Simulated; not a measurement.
# Simulated STM of Pb(111)-(2x2)-C, fcc site, part 2 of 3

Aim: Tersoff-Hamann images and vacuum spectra of Pb(111)-(2x2)-C, fcc site.

Plane-wave DFT, PBE-D3(BJ), built-in PAW (the session's first sound run).

So far, work function, upper face (eV): step 2 (relaxation) 4.59.

**3. Band densities for the images**

This step: plane-wave DFT, PBE-D3(BJ), built-in PAW; Tersoff-Hamann images.

In the Tersoff-Hamann model the current follows the density of the states between the Fermi level and the bias, at the tip's place. That density is a faint tail, so the mesh is dense, empty bands are added and converged tightly, and narrow windows give the spectrum.

Contents of input.yaml:

```yaml
crystal:
  lattice:
    - [7.0003571337, 0.0, 0.0]
    - [3.5001785669, 6.0624871134, 0.0]
    - [0.0, 0.0, 26.5943306831]
  atoms:
    - { symbol: Pb, position: [0.0, 0.0, 0.3196169929] }
    - { symbol: Pb, position: [0.0, 0.5, 0.3196169929] }
    - { symbol: Pb, position: [0.5, 0.0, 0.3196169929] }
    - { symbol: Pb, position: [0.5, 0.5, 0.3196169929] }
    - { symbol: Pb, position: [0.1666666667, 0.1666666667, 0.4270791383] }
    - { symbol: Pb, position: [0.1666666667, 0.6666666667, 0.4270791383] }
    - { symbol: Pb, position: [0.6666666667, 0.1666666667, 0.4270791383] }
    - { symbol: Pb, position: [0.6666666667, 0.6666666667, 0.4270791383] }
    - { symbol: Pb, position: [0.3352028232, 0.3352028232, 0.5363608021] }
    - { symbol: Pb, position: [0.3352028232, 0.8295943537, 0.5363608021] }
    - { symbol: Pb, position: [0.8295943537, 0.3352028232, 0.5363608021] }
    - { symbol: Pb, position: [0.8333333333, 0.8333333333, 0.5323511955] }
    - { symbol: Pb, position: [0.0001786924, 0.0001786924, 0.6475704855] }
    - { symbol: Pb, position: [0.0001786924, 0.4996426151, 0.6475704855] }
    - { symbol: Pb, position: [0.4996426151, 0.0001786924, 0.6475704855] }
    - { symbol: Pb, position: [0.5, 0.5, 0.6385143355] }
    - { symbol: C, position: [0.1666666667, 0.1666666667, 0.6863760756] }
kpoints:
  mp_grid: { grid: [12, 12, 1] }
hamiltonian:
  xc: pbe
  dispersion: d3bj
scf:
  occupations: { method: fermi_dirac, width: 0.05 }
  convergence: { dr2_threshold: 1.0e-09 }
  n_extra_bands: 33
efield:
  axis: 3
  dipole_correction: true
  ramp_position: 0.97
  ramp_width: 0.06
output:
  band_densities:
    - { e_range: [-0.3, 0] }
    - { e_range: [-1.0, 0] }
    - { e_range: [-2.0, 0] }
    - { e_range: [0, 0.3] }
    - { e_range: [0, 1.0] }
    - { e_range: [0, 2.0] }
    - { e_range: [-2.0, -1.8] }
    - { e_range: [-1.8, -1.6] }
    - { e_range: [-1.6, -1.4] }
    - { e_range: [-1.4, -1.2] }
    - { e_range: [-1.2, -1.0] }
    - { e_range: [-1.0, -0.8] }
    - { e_range: [-0.8, -0.6] }
    - { e_range: [-0.6, -0.4] }
    - { e_range: [-0.4, -0.2] }
    - { e_range: [-0.2, 0.0] }
    - { e_range: [0.0, 0.2] }
    - { e_range: [0.2, 0.4] }
    - { e_range: [0.4, 0.6] }
    - { e_range: [0.6, 0.8] }
    - { e_range: [0.8, 1.0] }
    - { e_range: [1.0, 1.2] }
    - { e_range: [1.2, 1.4] }
    - { e_range: [1.4, 1.6] }
    - { e_range: [1.6, 1.8] }
    - { e_range: [1.8, 2.0] }
  band_residual_tolerance: 0.0001
  dos: { projected: true, e_range: [-5, 4] }
  write_potential: true
  write_density: true
  volumetric_format: npy
```

Launch:

```sh
dft run input.yaml --threads 4 --pin off --max-ram 12288MiB --backend cpu --events-out ev --progress --plain --runs-dir out
```

Numbers of over 12 decimals in the logs are rounded to 6 here.

Output:

```text
[...]
Crystal: 17 atoms, lattice volume = 1128.652 Å³
Basis set: ecut = 420 eV, 22019 PW (Γ)
Bands: 147, of which v1, the nominal top of the filled ones, is band 114 counted from 1 (113 counted from 0)
Symmetry: 6 space group operations
[...]
k-points: 19 of 144 (time reversal used)
[...]
SCF iter   1: F=—  HF=-190753.268547 eV  |F-HF|=—  |Δ(HF+E_count)|=         —  Δρ=2.62e-3  dr2=8.07e-1  ethr=1.77e-3  p=-0.182 e·Å  D=-2.91e-2 V/Å  ΔV_dip=0.77 eV  dr2_dipole=3.71e-1  V_vac-E_F(+/−)=4.55/3.77 eV  ⟨swp⟩=7.6  Hψ=11717  notcnv=0  defer=208
[...]
SCF iter   9: F=-190753.241544 eV  HF=-190753.241544 eV  |F-HF|=3.49e-10  |Δ(HF+E_count)|=   5.15e-9  Δρ=1.93e-7  dr2=6.07e-10  ethr=1.00e-12  p=-0.171 e·Å  D=-2.74e-2 V/Å  ΔV_dip=0.73 eV  dr2_dipole=6.25e-12  V_vac-E_F(+/−)=4.60/3.87 eV  ⟨swp⟩=19.3  Hψ=19211  notcnv=0
SCF 1 converged in 9 iterations: F = -190753.241544 eV  dr2 = 6.07e-10
[...]
WARN: The output density's exchange-correlation potential varies sharply where the density is thin. Do not read a vacuum level from v_tot or v_xc, or from such a field of the output density. On a cell that repeats whose density bears no net charge and no dipole along the vacuum's axis use v_es (v_loc + v_h of the components); under efield.dipole_correction with no amplitude use v_es + v_field, which holds any externa [...]
SCF converged after 9 iterations
Free energy (F): -190753.241544 eV
[...]
Internal energy: -190753.165370 eV  (E = F + TS)
E sigma→0 (E₀):  -190753.203457 eV
Entropy (-TS):   -0.076175 eV (-4.481 meV/atom)
Fermi energy:    2.360972 eV
Dipole field:    D = -0.027363 V/Å  (p = -0.170669 e·Å, saw-weighted, corrected)
Work function:   Φ+ = 4.5958 eV   Φ− = 3.8682 eV
[...]
--- Band table (eV; the first three rows and the last of 19) ---
  k-point 0: bands = [... 110 lower, 1.6169, 1.9479, 1.9479, 3.1791, 3.3024, 3.4338, 3.4338, 3.7826, ... 29 higher]
  k-point 1: bands = [... 110 lower, 1.5253, 1.9319, 2.0000, 2.9197, 3.2305, 3.3630, 3.5550, 3.7878, ... 29 higher]
  k-point 2: bands = [... 110 lower, 1.3888, 1.8846, 2.0627, 2.5444, 3.0339, 3.1941, 3.6784, 3.8027, ... 29 higher]
  k-point 18: bands = [... 110 lower, 1.9992, 2.0517, 2.3753, 2.4208, 2.5184, 2.6596, 2.6629, 2.9641, ... 29 higher]
--- Band densities, each state counted as filled ---
  window                                       electrons  max residual (eV)  cut levels
  e_range: [-0.3, 0]                            2.875000             2.8e-6           0
  e_range: [-1, 0]                             10.583333             2.8e-6           0
  e_range: [-2, 0]                             20.597222             2.8e-6           0
  e_range: [0, 0.3]                             2.194444             4.4e-5           0
  e_range: [0, 1]                               8.305556             4.9e-5           0
  e_range: [0, 2]                              20.680556             4.9e-5           0
  e_range: [-2, -1.8]                           2.736111             5.5e-7           0
  e_range: [-1.8, -1.6]                         2.305556             5.5e-7           0
  e_range: [-1.6, -1.4]                         1.652778             5.3e-7           0
  e_range: [-1.4, -1.2]                         1.750000             6.1e-7           0
  e_range: [-1.2, -1]                           1.569444             5.6e-7           0
  e_range: [-1, -0.8]                           1.763889             5.4e-7           0
  e_range: [-0.8, -0.6]                         1.916667             6.2e-7           0
  e_range: [-0.6, -0.4]                         2.555556             1.1e-6           0
  e_range: [-0.4, -0.2]                         2.180556             2.4e-6           0
  e_range: [-0.2, 0]                            2.166667             2.8e-6           0
  e_range: [0, 0.2]                             1.958333             4.3e-5           0
  e_range: [0.2, 0.4]                           1.180556             4.9e-5           0
  e_range: [0.4, 0.6]                           1.458333             4.9e-5           0
  e_range: [0.6, 0.8]                           1.833333             3.5e-5           0
  e_range: [0.8, 1]                             1.875000             2.9e-5           0
  e_range: [1, 1.2]                             2.597222             3.1e-5           0
  e_range: [1.2, 1.4]                           2.236111             2.5e-5           0
  e_range: [1.4, 1.6]                           2.347222             3.4e-5           0
  e_range: [1.6, 1.8]                           2.694444             3.0e-5           0
  e_range: [1.8, 2]                             2.500000             3.3e-5           0
```

Wall time 2.8 min (4 threads of Arm Neoverse V1, shared host); peak memory 5.1 GiB.

This step gave:

- energy at zero smearing: -190753.2035 eV
- work function, upper face: 4.596 eV
- work function, lower face: 3.868 eV
- dipole along the normal: -0.1707 e·Å
- decay constant at -0.3 V: 1.214 Å⁻¹
- decay constant at -1 V: 1.249 Å⁻¹
- decay constant at -2 V: 1.271 Å⁻¹
- decay constant at +0.3 V: 1.210 Å⁻¹
- decay constant at +1 V: 1.125 Å⁻¹
- decay constant at +2 V: 1.021 Å⁻¹
- step between the vacuum levels: 0.7277 eV

Tip height over the top atom over a1 and a2. Constant current at the density 2.254e-06 e/Å^3, sample bias +0.3 V.

Ten even steps from '0' (3.16 Å) to '9' (3.94 Å):
```
345667777665433222222223
334455666554433222222222
223344455444332222233222
222223333333222222233322
221111222222111122223322
221111111111111112222222
221100000000000011222222
221100000000000001122222
221100000000000000112222
322110000000000000112233
333211000000000000112333
444321100000000000112344
555443210000000000123445
666654321000000000123456
777765432100000000123456
788877653210000000123567
889988765321000000123567
899999876432100000123467
899999987543110000113457
789999987654211000112456
789999998764321111112346
678999998765432111112345
567889988765432222222234
456778887765433222222233
```
Columns: a1 from 0 to 0.958; rows upwards: a2 from 0 to 0.958.

Tip height over the top atom over a1 and a2. Constant current at the density 5.864e-05 e/Å^3, sample bias +2 V.

Ten even steps from '0' (3.38 Å) to '9' (3.65 Å):
```
543333333333456788998876
653221111122356789999987
754321000012345789999998
765421000001245678999998
876432100001234678999999
876543210001234567899999
876543221111223456788998
776544322222223445677888
766544333333333344566777
655443333333333333445566
554433223344443322334455
443322222334443322222334
333221111233443321111223
343321000123343321000123
444431000012333321000013
455543100001233321000013
466664310001223322100013
567876531001223332210013
467887643111233443321113
467888764322234444432223
456888865432344555544323
345677765433345666665433
344566665443455677776554
433444544433456778887765
```
Columns: a1 from 0 to 0.958; rows upwards: a2 from 0 to 0.958.

Tip height over the top atom over a1 and a2. Constant current at the density 1.630e-05 e/Å^3, sample bias -1 V.

Ten even steps from '_' (3.09 Å) to '@' (3.99 Å):
```
--==++**############**++==----::....____....::--
::--==++++**********++++==--::::......__......::
::::----==++++++++++++==----::::......____......
....::::----==========----::::........______....
........::::::::::::::::::::........____________
______..........................________......__
..____________________________________..........
....__________________________________..........
::......____________________________......::::::
::::::....__________________________....::::::--
------::::..________________________..::::------
++====----::..______________________..::----====
****++++==--::..____________________..::--==++++
**##****++++==::..__________________..::==++++**
##########**++==::..________________..::==++**##
%%%%%%%%%%##**++==::..______________..::==++**##
%%%%@@@@%%%%##**++==::..____________..::==++**##
%%@@@@@@@@@@%%##**++==::..__________..::==++**##
%%@@@@@@@@@@@@%%##**++--::..________..::--++**##
%%%%@@@@@@@@@@%%%%##++==--::..______..::--==++##
##%%@@@@@@@@@@@@%%##**++--::....____....::--++**
**##%%@@@@@@@@@@%%##**++==--::..______..::--==++
**####%%%%@@@@%%%%####**==--::....____....::--==
++****##%%%%%%%%%%##****++--::::....__....::::--
```
Columns: a1 from 0 to 0.958; rows upwards: a2 from 0 to 0.958.

Tip height over the top atom over a1 and a2. Constant current at the density 2.506e-05 e/Å^3, sample bias -2 V.

Ten even steps from '0' (3.09 Å) to '9' (3.95 Å):
```
456677777766543221111223
344566666665443221111122
233445555554433221111112
122334444444332211111111
111222333333222111111111
111111122222111111111111
111111111111111111111111
111100000000000001111222
221110000000000001112222
332211000000000001122333
443321100000000001123344
554432110000000001123445
666544321000000001234456
777665432100000001234566
777776543210000001234567
888887654321000001234567
899998765432100001234567
899999876543110001134567
899999987654211001124567
899999998764321101123467
789999998765432111123456
778999998776432111112346
677899998776543211112345
567788888776543211111234
```
Columns: a1 from 0 to 0.958; rows upwards: a2 from 0 to 0.958.

Density over a1 and a2. Constant height 3.5 Å over the top atom, sample bias -1 V.

Ten even steps from '_' (0.59 × 1e-5 e/Å³) to '@' (6.15 × 1e-5 e/Å³):
```
..::::--====++++====--::::....________________..
......::::----------::::......__________________
____......::::::::::::......____________________
________..................______________________
______________........__________________________
________________________________________________
________________________________________________
________________________________________________
________________________________________________
..__________________________________________....
......____________________________________......
::::......______________________________......::
::::::::....____________________________....::::
--==----::::....______________________....::::--
==++++====--::....____________________....::--==
++******++==--::....__________________....::--==
**########**++--::....________________....::--++
**##%%%%%%##**++--::..__________________..::--++
**##%%@@@@%%##**==--::..________________..::--==
++##%%@@@@@@%%##++==::....______________....::==
==**##%%@@@@%%##**==--::..________________..::--
--++**##%%%%%%##**++--::....______________....::
::==++**########**++==::::..________________..::
::::--==++******++==--::::....______________....
```
Columns: a1 from 0 to 0.958; rows upwards: a2 from 0 to 0.958.

Table of local density of states 4 A over the top atom by energy, zero at the Fermi level; values in e/(Å³ eV):

```csv
energy (eV),mean over the cell,over C (atom 17),over Pb (atom 13)
-1.90,2.5e-6,7.1e-6,2.9e-6
-1.70,1.3e-6,3.4e-6,1.6e-6
-1.50,1.2e-6,3.5e-6,1.4e-6
-1.30,3.6e-6,9.6e-6,4.4e-6
-1.10,3.1e-6,7.8e-6,3.8e-6
-0.90,3.6e-6,6.5e-6,3.6e-6
-0.70,2.1e-6,3.7e-6,2.5e-6
-0.50,2.6e-6,4.3e-6,3.3e-6
-0.30,7.5e-6,2.9e-5,8.7e-6
-0.10,7.6e-6,3.5e-5,8.3e-6
0.10,3.0e-6,8.6e-6,3.3e-6
0.30,1.4e-6,5.1e-6,1.7e-6
0.50,2.4e-6,3.2e-6,2.8e-6
0.70,4.1e-6,5.3e-6,4.4e-6
0.90,9.2e-6,9.9e-6,9.7e-6
1.10,1.4e-5,1.3e-5,1.4e-5
1.30,1.3e-5,1.5e-5,1.3e-5
1.50,2.3e-5,1.1e-5,1.9e-5
1.70,1.4e-5,2.0e-5,1.4e-5
1.90,2.1e-5,2.8e-5,2.2e-5
```

States from 0 to 0.3 eV. Planar mean of the window's density against height over the top atom:

```csv
height over the top atom (Å),planar mean of the window's density (e/Å³)
1.50,2.8e-4
1.75,1.5e-4
2.00,8.3e-5
2.25,4.5e-5
2.50,2.5e-5
2.75,1.4e-5
3.00,7.5e-6
3.25,4.1e-6
3.50,2.3e-6
3.75,1.2e-6
4.00,6.7e-7
4.25,3.7e-7
4.50,2.0e-7
4.75,1.1e-7
5.00,6.0e-8
5.25,3.3e-8
5.50,1.8e-8
5.75,9.9e-9
6.00,5.5e-9
6.25,3.0e-9
6.50,1.7e-9
6.75,9.9e-10
```

Projected DOS per atom over height of the atomic layer and energy from the Fermi level. Layers: Pb4 Pb4 Pb4 Pb4 C from below.

Ten even steps from '_' (0.00 states/eV) to '@' (1.70 states/eV), each cell a mean:
```
------::::
--------..
++====++::
====--==..
==------::
++====--::
==------::
==------..
--::::::::
--::::::++
==::----@@
--::----++
::::::::++
----------
==++==--==
--====--==
::------==
........__
__....____
__________
__________
__________
```
Columns: height of the atomic layer (Å) from 8.5 to 18.3 (not evenly spaced); rows upwards: energy from the Fermi level (eV) from -4.97 to 3.92.

Band density in the ca plane at fractional y = 0.167, with atoms of Pb and C within 0.2 Å of it.

Ten steps, logarithmic in the rise over the least value, from '0' (0.00 Å⁻³) to '9' (0.28 Å⁻³), each cell a mean:
```
22212111112222222211222211110000000000000000
22111111112222222222222110000000000000000000
21112211112222222222222110000000000000000000
11122221112222222222222110000000000000000000
11122222111111111112222110000000000000000000
11222222111111111111121110000000000000000000
11222122111111111111121110000000000000000000
11222222111111111111222110000000000000000000
11122222111221111122222110000000000000000000
21112211112222222222222110000000000000000000
22111111112222222222222110000000000000000000
22211111112222222211222211110000000000000000
22222221111112222111233333321000000000000000
22222222111112221101345456532100000000000000
22222222211111221002457788742100000000000000
22222222211111221002468999753100000000000000
22222222211111221002467789752100000000000000
22222222111112221102345566532100000000000000
22222221111112222111233334321000000000000000
```
Columns run along c (16.0 Å, from fractional 0.37 to 0.97 of the cell), rows up along a (7.0 Å). Atoms in or near the plane, at fractional coordinates: Pb at (0.43, 0.17), Pb at (0.43, 0.67), C at (0.69, 0.17).

Band density in the ca plane at fractional y = 0.167, with atoms of Pb and C within 0.2 Å of it.

Ten steps, logarithmic in the rise over the least value, from '0' (0.00 Å⁻³) to '9' (0.61 Å⁻³), each cell a mean:
```
32222222223333333233233333210000000000000000
32222221223333333333333322100000000000000000
32223322223333333333333221100000000000000000
22233332222333322233333221000000000000000000
22222333222233222222332211000000000000000000
22223233222222222222222211000000000000000000
22223233222222222222222211000000000000000000
22223333222222222222232211000000000000000000
22233333222333322233333221000000000000000000
32223322223333333333333221100000000000000000
32222221223333333333333222100000000000000000
32222222223333333333223332210000000000000000
32223332222333332222334554321000000000000000
22222333222222222112346676531000000000000000
22223333321122221112457898642100000000000000
22223223321112211012468999742100000000000000
22223333321122221112457898642100000000000000
22222233222222222112356776532000000000000000
32223332222333322222334554321000000000000000
```
Columns run along c (16.0 Å, from fractional 0.37 to 0.97 of the cell), rows up along a (7.0 Å). Atoms in or near the plane, at fractional coordinates: Pb at (0.43, 0.17), Pb at (0.43, 0.67), C at (0.69, 0.17).

Band density in the ca plane at fractional y = 0.167, with atoms of Pb and C within 0.2 Å of it.

Ten steps, logarithmic in the rise over the least value, from '0' (0.00 × 1e-1 Å⁻³) to '9' (9.18 × 1e-1 Å⁻³), each cell a mean:
```
33333332233444333333333433210000000000000000
33333322233443333333333332110000000000000000
33333333233343333333333321100000000000000000
33333333333333333333333321100000000000000000
33333334333333322223333221000000000000000000
33334334433333222222333221000000000000000000
33334334433333222222333221000000000000000000
33333334333333322223333221000000000000000000
33333343333333333333333321000000000000000000
33333333333343333333333321100000000000000000
33333322233443333333333322100000000000000000
33333332233444333333333333210000000000000000
33333333323333333233344554321000000000000000
33333334322333322223456676531000000000000000
33333334332223222223467898642100000000000000
33334334432222222223568999742100000000000000
33333334332223222223467898642100000000000000
33333334332333322223456776532000000000000000
33333333323333333233344554321000000000000000
```
Columns run along c (16.0 Å, from fractional 0.37 to 0.97 of the cell), rows up along a (7.0 Å). Atoms in or near the plane, at fractional coordinates: Pb at (0.43, 0.17), Pb at (0.43, 0.67), C at (0.69, 0.17).

By hand: a state at energy E under a flat barrier decays with κ = 0.512 √(barrier in eV) Å⁻¹. For the window at +0.3 V the mean barrier is 4.60 − (+0.15) = 4.45 eV, so κ = 1.08 Å⁻¹ for states at the zone centre; the fit gives 1.21 Å⁻¹. It is larger, as for states with momentum along the surface, which decay faster.

Over the biases and setpoints the corrugation runs from 0.27 to 1.6 Å.

[end of part 2 of 3]

[Logs are printed without paths, hosts, clocks, repeated set-up lines and the standing remarks that a program may print on its own settings, such as how far it seeks lower states.]

[Hosts, paths, dates, database ids (printed as entryN), source tags and the programs' standing remarks are cut or masked in the printed files.]
